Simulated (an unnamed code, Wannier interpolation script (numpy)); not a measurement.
# Berry curvature and Hall response of 1T ReFCl monolayer, part 2 of 2

Wanted: a Wannier model of 1T ReFCl monolayer with spin–orbit coupling, checked against the run, and its Hall response.

unnamed code; PBE, plane waves, spinors with spin–orbit coupling; Wannier interpolation.

So far. Step 4 (Self-consistent run): The largest moment ends at 0.21 μB, far under the largest typed one. Step 5 (Topological invariants): The lowest 29 bands and the next ones touch, or come too close for this mesh to tell, so no index of the whole zone is read.

## Step 7: Sums over the zone

The Berry curvature peaks sharply where spin–orbit coupling splits states near the Fermi energy, so the sum is repeated on finer meshes, and a temperature smooths the occupation step.

A script picks the subspace from the projections, lowers the spread by a short descent, and takes spin and orbital operators from the orthonormalised projections. Pairs of states closer than 0.02 eV are damped in the spin and orbital sums (the key broadening serves the optics alone). Meshes are rounded to multiples of the Wannier mesh, and the results are averaged over the point group, which imposes its zeros and equalities. The tops of the windows are set anew from the energies on the Wannier mesh. The cell holds 15.6 Å along the normal, vacuum included. Logs give S/cm of that cell; tables and results give the sheet's conductance, and components with a current or field along the normal have no meaning. The axis is that of the majority spin, which the programs print as a positive magnetization.

Contents of berry.in:

```
seed = w
model = projections
fermi_energy = 2.35715
temperature = 100
threads = 4
electrons = 21
moments = 0.000 -0.000 0.212  0.000 0.000 0.045  0.000 -0.000 0.031
meshes = 65 65 1  135 135 1  205 205 1
reduce_mesh = true
outer_window = -23.26 12.27
frozen_window = -23.26 3.25
subspace_iterations = 15
spread_steps = 150
start = atomic
broadening = 0.2
plane = -0.5 -0.5 -0.0  1 0 0  0 1 0
plane_points = 61
node_window = 0.2
node_mesh = 14
tight_binding_limit = true
bands_file = bands.tsv
path = 0 0 0  0.5 -0 -0  0.33333333 0.33333333 -0  0 0 0
check_window = 0.89
```

On the command line:

```bash
$ python berry.py berry.in
```

Elapsed: 11 s, on 4 threads of Arm Neoverse V2, shared host; peak memory 0.14 GiB.

The model follows the run's bands within 0.89 eV of the Fermi energy to 48 meV r.m.s. and 149 meV at worst, inside the 50 and 400 meV that were set as limits.

Wannier model against the run's bands. Electronic bands along the path, in eV, zero at the Fermi level of the self-consistent run; # counts the bands kept:

```
          point     #6     #7     #8     #9    #10    #11   #12   #13
              Γ  -3.83  -1.96  -1.84  -1.58  -1.44   0.15  0.32  0.47
0.47 of the way  -3.54  -2.01  -1.89  -0.65  -0.49  -0.04  0.18  0.62
              M  -4.34  -0.17  -0.06   0.57   0.68   0.95  1.04  1.50
0.47 of the way  -3.43  -0.48  -0.27   0.09   0.21   0.56  0.95  1.32
              K  -1.83  -1.72  -1.59  -0.12   0.23   0.25  0.63  1.52
0.47 of the way  -2.84  -2.73  -2.44  -0.11   0.24   0.37  0.55  0.92
              Γ  -3.83  -1.96  -1.84  -1.58  -1.44   0.15  0.32  0.47
```

The same for DFT:

```
point     #6     #7     #8     #9    #10   #11   #12   #13
    Γ  -3.83  -1.96  -1.84  -1.58  -1.44  0.15  0.32  0.47
    M  -4.35  -0.07   0.04   0.66   0.78  0.97  1.09  1.77
    K  -1.88  -1.74  -1.62  -0.23   0.09  0.20  0.55  1.46
    Γ  -3.83  -1.96  -1.84  -1.58  -1.44  0.15  0.32  0.47
```

On the meshes from coarse to fine the Hall conductance at 100 K reads -0.468, -0.458 and -0.455 e²/h. The last step changes it by under 1 %, so at the Fermi energy the sum has settled for this model.

On the meshes from coarse to fine the spin Hall component z:xy at 100 K reads 1.005, 0.993 and 0.991 (hbar/e) e²/h. The last step changes it by under 1 %, so at the Fermi energy the sum has settled for this model.

T = 100 K, mesh [205, 205, 1]; the frozen window ends at +0.9 eV, and values beyond are untested. Table of anomalous Hall conductivity, xy by shift of the Fermi energy, zero at the neutral filling:

```
shift of the Fermi energy (eV)  anomalous Hall conductivity, xy (e²/h)
                         -1.50                                   -0.23
                         -1.35                                  -0.122
                         -1.20                                  -0.078
                         -1.05                                  -0.066
                         -0.95                                  -0.065
                         -0.80                                  -0.054
                         -0.65                                  -0.006
                         -0.50                                   0.136
                         -0.35                                   0.446
                         -0.20                                   0.912
                         -0.05                                  -0.111
                          0.00                                  -0.455
                          0.05                                  -0.205
                          0.20                                   0.317
                          0.35                                   0.504
                          0.50                                  -0.947
                          0.65                                  -0.947
                          0.80                                  -0.478
                          0.95                                    0.95
                          1.05                                   0.551
                          1.20                                    1.27
                          1.35                                   0.498
                          1.50                                  -0.203
```

T = 100 K, mesh [205, 205, 1]; the frozen window ends at +0.9 eV, and values beyond are untested. The anomalous Nernst conductivity, xy by shift of the Fermi energy, zero at the neutral filling:

```
shift of the Fermi energy (eV)  anomalous Nernst conductivity, xy (nA/K)
                         -1.50                                     0.307
                         -1.35                                    -0.055
                         -1.20                                    -0.011
                         -1.05                                    -0.011
                         -0.95                                     0.002
                         -0.80                                    -0.022
                         -0.65                                    -0.055
                         -0.50                                     -0.14
                         -0.35                                    -0.262
                         -0.20                                    -0.527
                         -0.05                                      1.81
                          0.00                                    -0.369
                          0.05                                     0.578
                          0.20                                      1.58
                          0.35                                     -1.17
                          0.50                                     0.872
                          0.65                                      1.33
                          0.80                                    -0.472
                          0.95                                    -0.843
                          1.05                                      1.72
                          1.20                                      1.26
                          1.35                                      0.22
                          1.50                                    -0.352
```

Bands and moments of 0 K. Table of anomalous Nernst conductivity, xy by T:

```
T (K)  anomalous Nernst conductivity, xy (nA/K)
   50                                    -0.203
  100                                    -0.369
  150                                    -0.234
  200                                     0.136
  300                                     0.963
  400                                      1.51
  500                                      1.80
```

T = 100 K, mesh [205, 205, 1]; the frozen window ends at +0.9 eV, and values beyond are untested. The spin Hall conductivity, z:xy by shift of the Fermi energy, zero at the neutral filling:

```
shift of the Fermi energy (eV)  spin Hall conductivity, z:xy ((hbar/e) e²/h)
                         -1.50                                         -0.41
                         -1.35                                        -0.294
                         -1.20                                        -0.166
                         -1.05                                        -0.044
                         -0.95                                         0.039
                         -0.80                                         0.155
                         -0.65                                         0.231
                         -0.50                                         0.225
                         -0.35                                         0.116
                         -0.20                                         0.035
                         -0.05                                         0.755
                          0.00                                         0.991
                          0.05                                         0.722
                          0.20                                         0.645
                          0.35                                          1.09
                          0.50                                         0.691
                          0.65                                         0.789
                          0.80                                         0.573
                          0.95                                         0.362
                          1.05                                         0.337
                          1.20                                         0.418
                          1.35                                         0.242
                          1.50                                         0.034
```

Sign(Ω) log10(1 + |Ω|/Å²), Ω along z of the filled states over k along [1.0, 0.0, 0.0] and k along [0.0, 1.0, 0.0].

Ten even steps from '0' (-1.62) to '9' (1.68), each cell a mean:
```
546753444336755563145454551255
555653344433555553016666674014
345543344443345553126767767522
555554452213544555557667776765
465554324333434455555566777664
344344425322344344334346666664
332234246544445543332234577764
654223346556556654333235663235
355434356666445666643335641001
445554336665444456654345554455
555554336665444445666534555555
445544425556544444565542544554
666653454335544444455333543466
899853333323466555665323434346
367633343222345666665422214433
458874444423445666666544324444
435885444443532344544422544444
445798644333344343333343533333
357899876534444554333345544444
777887778768765555432235555567
689675446779755555554245655555
457844334448754553365345643555
```
Columns: k along [1.0, 0.0, 0.0] from -0.5 to 0.5; rows upwards: k along [0.0, 1.0, 0.0] from -0.5 to 0.5.

## Step 8: The same on the program's own minimised functions

The Hall conductivity doesn't hang on the choice of functions if both span the same states, so a second set is a check.

Contents of berry.in:

```
seed = w
model = tb_file
fermi_energy = 2.35715
temperature = 100
threads = 4
electrons = 21
moments = 0.000 -0.000 0.212  0.000 0.000 0.045  0.000 -0.000 0.031
meshes = 65 65 1  135 135 1
all_quantities = false
reduce_mesh = true
bands_file = bands.tsv
path = 0 0 0  0.5 -0 -0  0.33333333 0.33333333 -0  0 0 0
check_window = 0.89
```

On the command line:

```bash
$ python berry.py berry.in
```

Wall time 1.9 s (4 threads); peak memory 0.1 GiB.

Read from the output:

```yaml
miss_along_the_path_near_the_fermi_energy_r_m_s: 0.02371 eV
total_spread: 28.90 Å²
```

On the same mesh the Hall value goes from -0.458 to 0.983 e²/h, a change of 314 %, so this choice matters. The Nernst value goes from -0.35 to -0.44 nA/K.

## Step 9: Outcome

| Quantity | Value |
| --- | --- |
| state | ferromagnetic |
| anomalous Hall conductivity at 100 K, σ_xy | -0.455 e²/h |
| anomalous Nernst conductivity at 100 K, α_xy | -0.37 nA/K |
| spin Hall conductivity z:xy (spin:current,field) at 100 K | 0.991 (hbar/e) e²/h |
| Wannier functions | 28, miss along the path 48 meV r.m.s. near the Fermi energy |

What this shows: At 100 K the intrinsic Hall conductivity of the sheet is -0.455 e²/h (in doubt, see below). The spin Hall conductivity z:xy is 0.991 (hbar/e) e²/h. Within ±0.7 eV this spin Hall component is largest in size, about 1.1, with the Fermi energy shifted by 0.35 eV; away from zero shift the mesh wasn't checked. Two sets of Wannier functions give Hall values 147 % apart on the same mesh, more than the last mesh step, so the model limits the accuracy; the Wannier mesh, the windows and the projections are the settings to tighten. In doubt: the Hall value (on a common mesh another Wannier model of this state gives 0.983 against -0.458 for one component). A shift of the Fermi energy by ±0.1 eV moves the largest component between -0.579 and 0.929 e²/h, so doping, disorder or another functional can change it much. The curvature on the map reaches about 90 Å². In the results only the spin Hall component with the spin along the moments is given; where spin–orbit splittings are small, it also hangs on the damping of close pairs (0.02 eV here). Only the intrinsic part is computed; wherever there are carriers, scattering adds side-jump and skew parts of either sign. The moments ended far under the typed ones, so the state and its Hall response may hang strongly on the settings. Without a Hubbard U, semilocal functionals describe the d shells of such compounds poorly.

[Logs and program files are shortened in this print: banners, set-up blocks, solver, clock and traceback lines can be left out without a mark of their own.]

[Logs are printed without paths, hosts, clocks, repeated set-up lines and the standing remarks that a program may print on its own settings, such as how far it seeks lower states.]

[Hosts, paths, dates, database ids (printed as entryN), source tags and the programs' standing remarks are cut or masked in the printed files.]

[Where a cell is said to come from a database of computed structures, the database is the Materials Project.]

[Lattice constants of own cells that a recipe calls measured were typed without a cited source.]
